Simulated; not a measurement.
# The perfect armchair germanene nanoribbon (N = 4, H edges), part 2 of 4

Wanted: the relaxed geometry and the bands of the armchair germanene nanoribbon (N = 4, H edges).

DFT PBE, plane waves, PAW; relaxation of a wire's period (the session's first sound run).

So far. Step 2 (Relaxation of atoms and period): The cell's length comes to 7.001 Å with spin left out.

## Step 3: The perfect wire

This step: DFT PBE, plane waves, PAW; channels and complex bands of a perfect wire.

At the relaxed period the Bloch states of the perfect wire are found at each energy: those that move forward count the open channels, and those that decay describe how a disturbance dies away inside the wire itself. An energy step of 0.035 eV is under the 0.039 eV that the program asks for its thermal average at 300 K.

The input, input.yaml:

```yaml
crystal:
  lattice:
    - [15.747, 0.0, 0.0]
    - [0.0, 7.67, 0.0]
    - [0.0, 0.0, 7.0005114244]
  atoms:
    - { symbol: Ge, position: [0.311572974, 0.547176567, 0.006413333] }
    - { symbol: Ge, position: [0.563690227, 0.54398539, 0.999551869] }
    - { symbol: Ge, position: [0.311572974, 0.452823433, 0.32692] }
    - { symbol: Ge, position: [0.563690227, 0.45601461, 0.333781464] }
    - { symbol: H, position: [0.771679761, 0.497216501, 0.397915403] }
    - { symbol: H, position: [0.228320239, 0.502783499, 0.43541793] }
    - { symbol: Ge, position: [0.436309773, 0.54398539, 0.499551869] }
    - { symbol: Ge, position: [0.688427026, 0.547176567, 0.506413333] }
    - { symbol: Ge, position: [0.436309773, 0.45601461, 0.833781464] }
    - { symbol: Ge, position: [0.688427026, 0.452823433, 0.82692] }
    - { symbol: H, position: [0.228320239, 0.497216501, 0.897915403] }
    - { symbol: H, position: [0.771679761, 0.502783499, 0.93541793] }
kpoints:
  mp_grid: { grid: [1, 1, 12] }
  band_path: { path: ["Γ", Z], npoints: 50 }
scf:
  occupations: { method: fermi_dirac, width: 0.05 }
hamiltonian:
  xc: pbe
output:
  transmission:
    e_range: [-2, 2]
    de: 0.035
    kmesh: [1, 1]
    reduced_basis: true
    leads: [[0, 0]]
  dos: { e_range: [-5, 4] }
  write_potential: true
  write_density: true
  volumetric_format: npy
  elf: true
```

Command:

```console
$ dft run input.yaml --threads 8 --pin off --max-ram 16384MiB --backend cpu --events-out ev --progress --plain --runs-dir out
```

Numbers of over 12 decimals in the logs are rounded to 6 here.

The program printed:

```text
[...]
Crystal: 12 atoms, lattice volume = 845.518 Å³
Basis set: ecut = 420 eV, 16555 PW (Γ)
Bands: 70, of which v1, the nominal top of the filled ones, is band 58 counted from 1 (57 counted from 0)
Symmetry: 4 space group operations
[...]
k-points: 7 of 12
[...]
SCF iter   1: F=—  HF=-34417.720133 eV  |F-HF|=—  |Δ(HF+E_count)|=         —  Δρ=1.47e-3  dr2=5.95e-2  ethr=1.77e-3  ⟨swp⟩=7.7  Hψ=1936  notcnv=0  defer=9
[...]
SCF iter   7: F=-34417.728239 eV  HF=-34417.728238 eV  |F-HF|=2.58e-7  |Δ(HF+E_count)|=   8.46e-6  Δρ=2.29e-6  dr2=5.81e-8  ethr=8.62e-11  ⟨swp⟩=12.3  Hψ=1941  notcnv=0
SCF 1 converged in 7 iterations: F = -34417.728239 eV  dr2 = 5.81e-8
[...]
NSCF: frozen V_eff on 51 k-points
transmission: 9 of 54 steps passed
transmission: 18 of 54 steps passed
[...]
transmission: 54 of 54 steps passed
WARN: The output density's exchange-correlation potential varies sharply where the density is thin. Do not read a vacuum level from v_tot or v_xc, or from such a field of the output density. On a cell that repeats whose density bears no net charge and no dipole along the vacuum's axis use v_es (v_loc + v_h of the components); under efield.dipole_correction with no amplitude use v_es + v_field, which holds any externa [...]
Second SCF, for the conductance: iteration 1, dr2 7.798e-8 eV
Second SCF, for the conductance: iteration 2, dr2 2.510e-8 eV
Second SCF, for the conductance: iteration 3, dr2 9.596e-9 eV
transmission: 9 of 54 steps passed
transmission: 18 of 54 steps passed
[...]
transmission: 54 of 54 steps passed
SCF converged after 7 iterations
Free energy (F): -34417.728239 eV
[...]
Internal energy: -34417.728165 eV  (E = F + TS)
E sigma→0 (E₀):  -34417.728202 eV
Entropy (-TS):   -0.000074 eV (-0.006 meV/atom)
Fermi energy:    -1.616783 eV
[...]
--- Band table (eV; the first three rows and the last of 7) ---
  k-point 0: bands = [... 54 lower, -3.0544, -2.7822, -2.2854, -2.0378, -1.1740, -1.1462, 0.0898, 0.1586, ... 8 higher]
  k-point 1: bands = [... 54 lower, -3.0516, -2.8495, -2.3786, -2.0795, -1.1436, -1.0435, 0.0618, 0.1825, ... 8 higher]
  k-point 2: bands = [... 54 lower, -3.0460, -3.0360, -2.5904, -2.1922, -1.0620, -0.8041, -0.0206, 0.2645, ... 8 higher]
  k-point 6: bands = [... 54 lower, -3.4800, -3.4800, -2.8803, -2.8803, -0.5503, -0.5503, 0.2200, 0.2200, ... 8 higher]
--- Transmission ---
  basis      : 1057 plane waves across, 9 finite elements along
  points     : 1, standing for a mesh of 1 x 1
  filling    : by a second SCF (3 iterations) under fermi_dirac of width 0.025852 eV on a mesh of 1 x 1 x 20, whose Fermi level is -1.610237 eV
  energies   : 115 from -2.000000 to 1.990000 eV about the Fermi level, 0.035000 eV apart; the leads are filled to 0.000000 eV, and channels, transmission and decay are at -0.005000 eV
  crystal 0  : Ge8H4, at the sites [0, 0], period 7.0005 Å: whole cells are its period
    offset         : up to 0.0000 Å between an atom of the period and one for which it stands
    filled         : 0.2 meV over the level at which it is neutral
    channels       : 0.000000e0 a spin
    conductance    : 8.2517e6 S/m² at 300 K; may be off by some 0.4 % by where its bands' edges are placed, 0.0 % from the distance to neutral
    slowest decay  : 0.1183 /Å at (0.0000, 0.0000)
```

The job ended after 1.7 min (8 threads of AMD EPYC 9R45, shared host; peak memory 3.2 GiB; 9.4 min of CPU time).

Reading the cycles: dr2 is the Hartree energy of the density residual (eV), the measure of convergence; HF is the Harris–Foulkes estimate of the energy, which meets the free energy F at convergence.

Numbers from this step:

```
channels at the energy nearest the Fermi level, one spin        : 0
conductance of the lead as this run defines it                  : 1.29e-7 G₀
slowest decay in the lead at the energy nearest the Fermi level : 0.1183 Å⁻¹
band gap                                                        : 0.8638 eV
```

The open channels of the lead, one spin by energy, zero at the Fermi level:

energy (eV), open channels of the lead, one spin and a bar:
```
   -2.000       1.00 ########
   -1.790       4.00 ##############################
   -1.615       2.00 ###############
   -1.405       3.00 ######################
   -1.195       3.00 ######################
   -0.985       2.00 ###############
   -0.810       2.00 ###############
   -0.600       1.00 ########
   -0.390       0.00 
   -0.215       0.00 
   -0.005       0.00 
    0.205       0.00 
    0.415       0.00 
    0.590       2.00 ###############
    0.800       2.00 ###############
    1.010       2.00 ###############
    1.185       2.00 ###############
    1.395       2.00 ###############
    1.605       2.00 ###############
    1.815       2.00 ###############
```

The slowest values at each energy, most degenerate partners merged, listed up to 1.5 1/Å. Table of Im kz of the slowest decaying states by energy, zero at the Fermi level:

| energy (eV) | decay 1 (Å⁻¹) | decay 2 (Å⁻¹) | decay 3 (Å⁻¹) | decay 4 (Å⁻¹) |
| --- | --- | --- | --- | --- |
| -2.000 | 0.0389 | 0.155 | 0.358 | 0.402 |
| -1.790 | 0.304 | 0.402 | 0.912 | 1.09 |
| -1.615 | 0.0760 | 0.285 | 0.400 | 0.885 |
| -1.405 | 0.117 | 0.299 | 0.395 | 0.851 |
| -1.195 | 0.204 | 0.361 | 0.387 | 0.816 |
| -0.985 | 0.121 | 0.229 | 0.376 | 0.393 |
| -0.810 | 0.165 | 0.240 | 0.365 | 0.412 |
| -0.600 | 0.0616 | 0.204 | 0.248 | 0.349 |
| -0.390 | 0.0692 | 0.106 | 0.234 | 0.251 |
| -0.215 | 0.119 | 0.154 | 0.251 | 0.258 |
| -0.005 | 0.118 | 0.192 | 0.249 | 0.276 |
| 0.205 | 0.100 | 0.174 | 0.244 | 0.275 |
| 0.415 | 0.0483 | 0.0605 | 0.236 | 0.275 |
| 0.590 | 0.227 | 0.272 | 0.457 | 0.495 |
| 0.800 | 0.213 | 0.262 | 0.454 | 0.481 |
| 1.010 | 0.196 | 0.249 | 0.449 | 0.473 |
| 1.185 | 0.185 | 0.234 | 0.444 | 0.469 |
| 1.395 | 0.178 | 0.210 | 0.436 | 0.468 |
| 1.605 | 0.162 | 0.175 | 0.426 | 0.464 |
| 1.815 | 0.133 | 0.151 | 0.191 | 0.400 |

Electronic bands along the path, in eV, zero at the Fermi level:

| point | band 55 | band 56 | band 57 | band 58 | band 59 | band 60 | band 61 | band 62 |
| --- | --- | --- | --- | --- | --- | --- | --- | --- |
| Γ | -1.44 | -1.17 | -0.67 | -0.42 | 0.44 | 0.47 | 1.71 | 1.78 |
| halfway | -1.68 | -1.43 | -1.22 | -0.73 | 0.67 | 1.10 | 1.47 | 2.00 |
| Z | -1.86 | -1.86 | -1.26 | -1.26 | 1.07 | 1.07 | 1.84 | 1.84 |

ELF in the ca plane at fractional y = 0.453, with atoms of Ge within 0.2 Å of it. It is the smooth field of the valence electrons, not physical close to the nuclei.

Values in units of 1e-1, 13 rows by 16 columns, each cell a mean:
```
 0.1  0.0  0.0  0.0  0.0  0.1  0.1  0.1  0.0  0.0  0.0  0.0  0.0  0.0  0.1  0.1
 4.3  0.9  0.0  0.1  1.7  5.3  6.3  4.9  1.8  0.2  0.0  0.0  0.3  2.1  4.7  5.8
 9.7  5.8  0.3  0.6  7.7  9.9 10.0  9.8  6.9  1.8  0.7  1.0  2.9  7.6  9.7  9.9
 6.3  2.9  0.3  0.4  3.8  6.5  6.9  5.7  3.9  3.7  5.7  4.9  2.7  2.6  4.6  6.5
 4.7  2.7  2.1  2.5  3.4  4.8  5.6  5.1  3.9  3.6  4.9  4.6  3.2  2.9  4.3  5.6
 3.0  4.0  6.4  5.3  2.2  0.9  2.1  4.4  4.2  1.6  0.5  0.7  2.1  4.1  4.4  3.4
 4.7  3.1  3.0  3.3  3.7  4.6  5.5  5.5  4.4  3.5  3.9  4.0  3.7  4.0  5.1  5.7
 4.4  1.8  0.8  1.1  2.4  4.3  4.8  3.9  3.2  4.0  6.1  5.2  2.5  1.4  2.6  4.7
 3.4  3.8  5.6  5.0  2.6  2.0  3.4  5.2  4.5  2.2  1.4  1.8  2.9  4.6  5.3  4.5
 4.6  3.6  4.9  4.5  3.2  3.9  6.0  7.6  7.3  3.8  0.3  0.5  5.0  7.7  8.0  6.8
 6.5  1.4  0.4  0.6  2.3  7.2  9.5  9.8  9.5  5.1  0.3  0.5  7.1  9.8  9.9  9.6
 1.1  0.1  0.0  0.0  0.2  1.3  3.4  4.3  2.9  0.5  0.0  0.0  1.0  3.8  4.8  3.5
 0.0  0.0  0.0  0.0  0.0  0.0  0.0  0.0  0.0  0.0  0.0  0.0  0.0  0.0  0.0  0.0
```
Columns run along c (7.0 Å), rows up along a (15.7 Å). Atoms in or near the plane, at fractional coordinates: Ge at (0.33, 0.31), Ge at (0.33, 0.56), Ge at (0.83, 0.44), Ge at (0.83, 0.69).

Electrostatic potential energy in the ca plane at fractional y = 0.453, with atoms of Ge within 0.2 Å of it. With pseudopotentials it is smooth inside the atoms' cores, unlike the true potential.

Ten even steps from '0' (-36 eV) to '9' (3 eV), each cell a mean:
```
99999999999999999999
99999999999999999999
99999999999999999999
99999999999999999999
99999998899999999988
99999997588999987766
99999998755678621137
89999998632467400015
89999877776788743357
46786211368999998875
24774000058999999852
67887533578999988776
89999988755688631136
89999998522467400005
89999887766788743357
56786211378999998875
23674000158999999863
67887433579999999877
99999988669999999758
99999999999999999999
99999999999999999999
99999999999999999999
99999999999999999999
99999999999999999999
```
Columns run along c (7.0 Å; values clipped at the 3rd and 97th percentile), rows up along a (15.7 Å). Atoms in or near the plane, at fractional coordinates: Ge at (0.33, 0.31), Ge at (0.33, 0.56), Ge at (0.83, 0.44), Ge at (0.83, 0.69).

Valence density in the ca plane at fractional y = 0.453, with atoms of Ge within 0.2 Å of it. It is the smooth field of the valence electrons, not physical close to the nuclei.

Ten steps, logarithmic in the rise over the least value, from '0' (0 e/Å³) to '9' (27 e/Å³), each cell a mean:
```
00000000000000000000
00000000000000000000
00000000000000000000
00000000000000000000
00000001100000000011
10000012221000011222
10000001122111246632
10000001123222269952
10000111221111124321
21112366321000001122
32112699521000000123
11111233211000011122
10000011122111136632
10000001233222269952
10000111221111124421
21112465311000001112
32222699520000000112
11111243221000000122
10000011221000000121
00000000000000000000
00000000000000000000
00000000000000000000
00000000000000000000
00000000000000000000
```
Columns run along c (7.0 Å), rows up along a (15.7 Å). Atoms in or near the plane, at fractional coordinates: Ge at (0.33, 0.31), Ge at (0.33, 0.56), Ge at (0.83, 0.44), Ge at (0.83, 0.69).

By hand: a barrier of this wire, of length L, would pass T ∝ exp(−2κL) at this energy; with κ = 0.118 Å⁻¹ one decade takes ln 10 / (2κ) = 9.73 Å.

At the computed energy nearest the Fermi level there are 0 channels a spin, and the thermal average gives 1.3e-7 G₀; the gap is 0.86 eV.

## Step 4: Another level of theory, level LDA, cutoff 420 eV

This step: DFT LDA, plane waves, PAW; bands of a perfect wire at the PBE geometry.

The atoms stay at the PBE geometry and the functional changes. At fixed atoms LDA and the gradient-corrected functionals usually give like bands; this run checks that. Against the first PBE run of this kind, the mesh along the wire has 9 points against 12.

Changes to input.yaml since step 3:

```diff
@@ -19,3 +19,3 @@
 kpoints:
-  mp_grid: { grid: [1, 1, 12] }
+  mp_grid: { grid: [1, 1, 9] }
   band_path: { path: ["Γ", Z], npoints: 50 }
@@ -24,14 +24,2 @@
 hamiltonian:
-  xc: pbe
-output:
-  transmission:
-    e_range: [-2, 2]
-    de: 0.035
-    kmesh: [1, 1]
-    reduced_basis: true
-    leads: [[0, 0]]
-  dos: { e_range: [-5, 4] }
-  write_potential: true
-  write_density: true
-  volumetric_format: npy
-  elf: true
+  xc: lda
```

The program printed:

```text
[...]
Crystal: 12 atoms, lattice volume = 845.518 Å³
Basis set: ecut = 420 eV, 16555 PW (Γ)
Bands: 70, of which v1, the nominal top of the filled ones, is band 58 counted from 1 (57 counted from 0)
Symmetry: 4 space group operations
[...]
k-points: 5 of 9
[...]
SCF iter   1: F=—  HF=-33780.995417 eV  |F-HF|=—  |Δ(HF+E_count)|=         —  Δρ=4.35e-3  dr2=2.86e-1  ethr=1.77e-3  ⟨swp⟩=7.8  Hψ=1385  notcnv=0  defer=6
[...]
SCF iter   8: F=-33780.936569 eV  HF=-33780.936569 eV  |F-HF|=2.10e-8  |Δ(HF+E_count)|=   2.42e-6  Δρ=2.13e-6  dr2=2.99e-8  ethr=8.62e-11  ⟨swp⟩=13.2  Hψ=1209  notcnv=0
SCF 1 converged in 8 iterations: F = -33780.936569 eV  dr2 = 2.99e-8
[...]
SCF converged after 8 iterations
Free energy (F): -33780.936569 eV
[...]
Internal energy: -33780.936489 eV  (E = F + TS)
E sigma→0 (E₀):  -33780.936529 eV
Entropy (-TS):   -0.000080 eV (-0.007 meV/atom)
Fermi energy:    -1.834341 eV
[...]
--- Band table (eV; the first three rows and the last of 5) ---
  k-point 0: bands = [... 54 lower, -3.2578, -2.9814, -2.4960, -2.2516, -1.3942, -1.3640, -0.1382, -0.1279, ... 8 higher]
  k-point 1: bands = [... 54 lower, -3.2551, -3.0960, -2.6523, -2.3241, -1.3430, -1.1910, -0.1800, -0.0948, ... 8 higher]
  k-point 2: bands = [... 54 lower, -3.3972, -3.2546, -2.9645, -2.5073, -1.2136, -0.8319, -0.3288, 0.0648, ... 8 higher]
  k-point 4: bands = [... 54 lower, -3.6355, -3.5789, -3.1927, -2.9827, -0.8655, -0.6981, -0.1201, 0.1047, ... 8 higher]
```

Run time: 4 s. Hardware: 8 threads; peak memory 3.1 GiB.

Numbers from this step:

| Quantity | Value |
| --- | --- |
| band gap | 0.8574 eV |

Electronic bands along the path, in eV, zero at the Fermi level:

| point | band 55 | band 56 | band 57 | band 58 | band 59 | band 60 | band 61 | band 62 |
| --- | --- | --- | --- | --- | --- | --- | --- | --- |
| Γ | -1.42 | -1.15 | -0.66 | -0.42 | 0.44 | 0.47 | 1.70 | 1.71 |
| halfway | -1.65 | -1.42 | -1.21 | -0.73 | 0.66 | 1.10 | 1.46 | 1.95 |
| Z | -1.86 | -1.86 | -1.26 | -1.26 | 1.05 | 1.05 | 1.84 | 1.84 |

The gap is 0.857 eV, against 0.864 eV under PBE at the relaxed period.

## Step 5: Another level of theory, level PBEsol, cutoff 420 eV

This step: DFT PBEsol, plane waves, PAW; bands of a perfect wire at the PBE geometry.

The atoms stay at the PBE geometry and the functional changes. At fixed atoms LDA and the gradient-corrected functionals usually give like bands; this run checks that. Against the first PBE run of this kind, the mesh along the wire has 9 points against 12.

Changes to input.yaml since step 4:

```diff
@@ -24,2 +24,2 @@
 hamiltonian:
-  xc: lda
+  xc: pbesol
```

The program printed:

```text
[...]
Crystal: 12 atoms, lattice volume = 845.518 Å³
Basis set: ecut = 420 eV, 16555 PW (Γ)
Bands: 70, of which v1, the nominal top of the filled ones, is band 58 counted from 1 (57 counted from 0)
Symmetry: 4 space group operations
[...]
k-points: 5 of 9
[...]
--- Band table (eV; the first three rows and the last of 5) ---
  k-point 0: bands = [... 54 lower, -3.1034, -2.8275, -2.3321, -2.0863, -1.2238, -1.1957, 0.0525, 0.0981, ... 8 higher]
  k-point 1: bands = [... 54 lower, -3.0998, -2.9435, -2.4889, -2.1593, -1.1710, -1.0218, 0.0008, 0.1382, ... 8 higher]
  k-point 2: bands = [... 54 lower, -3.2466, -3.0976, -2.8022, -2.3432, -1.0384, -0.6606, -0.1461, 0.2825, ... 8 higher]
  k-point 4: bands = [... 54 lower, -3.4858, -3.4202, -3.0273, -2.8184, -0.6853, -0.5156, 0.0571, 0.2829, ... 8 higher]
[key lines of the parts left out:]
SCF converged after 8 iterations
Free energy (F): -34084.042749 eV
Fermi energy:    -1.666535 eV
```

Wall time 4 s (8 threads); peak memory 3.1 GiB; 30 s of CPU time.

The electronic bands at the labelled points (eV, zero at the Fermi level):

| point | band 55 | band 56 | band 57 | band 58 | band 59 | band 60 | band 61 | band 62 |
| --- | --- | --- | --- | --- | --- | --- | --- | --- |
| Γ | -1.44 | -1.16 | -0.67 | -0.42 | 0.44 | 0.47 | 1.72 | 1.76 |
| halfway | -1.67 | -1.43 | -1.22 | -0.73 | 0.67 | 1.10 | 1.47 | 1.99 |
| Z | -1.87 | -1.87 | -1.26 | -1.26 | 1.07 | 1.07 | 1.85 | 1.85 |

The gap is 0.862 eV, against 0.864 eV under PBE at the relaxed period.

## Step 6: Levels at the same atoms, level r2SCAN, cutoff 500 eV

This step: DFT r2SCAN, plane waves, PAW; bands of a perfect wire at the PBE geometry.

The atoms stay at the PBE geometry and the functional changes. r2SCAN also reads the kinetic-energy density; it often gives larger moments and wider gaps than PBE, at a higher cost. Against the first PBE run of this kind, the cutoff is 500 eV against 420 and the mesh along the wire has 9 points against 12.

Changes to input.yaml since step 5:

```diff
@@ -24,2 +24,2 @@
 hamiltonian:
-  xc: pbesol
+  xc: r2scan
```

The program printed:

```text
[...]
Crystal: 12 atoms, lattice volume = 845.518 Å³
Basis set: ecut = 500 eV, 21399 PW (Γ), exchange–correlation on 480×240×216 points (64 copies of the dense FFT grid, shifted against one another)
Bands: 70, of which v1, the nominal top of the filled ones, is band 58 counted from 1 (57 counted from 0)
Symmetry: 4 space group operations
[...]
k-points: 5 of 9
[...]
--- Band table (eV; the first three rows and the last of 5) ---
  k-point 0: bands = [... 54 lower, -3.3007, -3.0243, -2.4714, -2.2128, -1.2849, -1.2548, 0.0959, 0.3518, ... 8 higher]
  k-point 1: bands = [... 54 lower, -3.2965, -3.1460, -2.6367, -2.2914, -1.2251, -1.0705, 0.0413, 0.3851, ... 8 higher]
  k-point 2: bands = [... 54 lower, -3.4606, -3.2939, -2.9678, -2.4875, -1.0777, -0.6861, -0.1105, 0.4880, ... 8 higher]
  k-point 4: bands = [... 54 lower, -3.7180, -3.6233, -3.2060, -2.9885, -0.6919, -0.5034, 0.0962, 0.3587, ... 8 higher]
[key lines of the parts left out:]
SCF converged after 8 iterations
Free energy (F): -34480.577199 eV
Fermi energy:    -1.759780 eV
```

The job ended after 7.9 s (8 threads; peak memory 4.9 GiB).

Electronic bands along the path, in eV, zero at the Fermi level:

| point | band 55 | band 56 | band 57 | band 58 | band 59 | band 60 | band 61 | band 62 |
| --- | --- | --- | --- | --- | --- | --- | --- | --- |
| Γ | -1.54 | -1.26 | -0.71 | -0.45 | 0.47 | 0.51 | 1.86 | 2.11 |
| halfway | -1.79 | -1.54 | -1.29 | -0.79 | 0.73 | 1.18 | 1.60 | 2.27 |
| Z | -1.98 | -1.98 | -1.35 | -1.35 | 1.16 | 1.16 | 2.00 | 2.00 |

The gap is 0.928 eV, against 0.864 eV under PBE at the relaxed period.

## Step 7: Comparing the runs

Times are for 8 threads of AMD EPYC 9R45, shared host. The series side by side:

| no. | level | band gap (eV) | time | memory (GiB) |
| --- | --- | --- | --- | --- |
| 1 | LDA | 0.8574 | 4 s | 3.1 |
| 2 | PBEsol | 0.8625 | 4 s | 3.1 |
| 3 | r2SCAN | 0.9280 | 7.9 s | 4.9 |

(Continued in part 3 of 4.)

[Logs are printed without paths, hosts, clocks, repeated set-up lines and the standing remarks that a program may print on its own settings, such as how far it seeks lower states.]

[Hosts, paths, dates, database ids (printed as entryN), source tags and the programs' standing remarks are cut or masked in the printed files.]
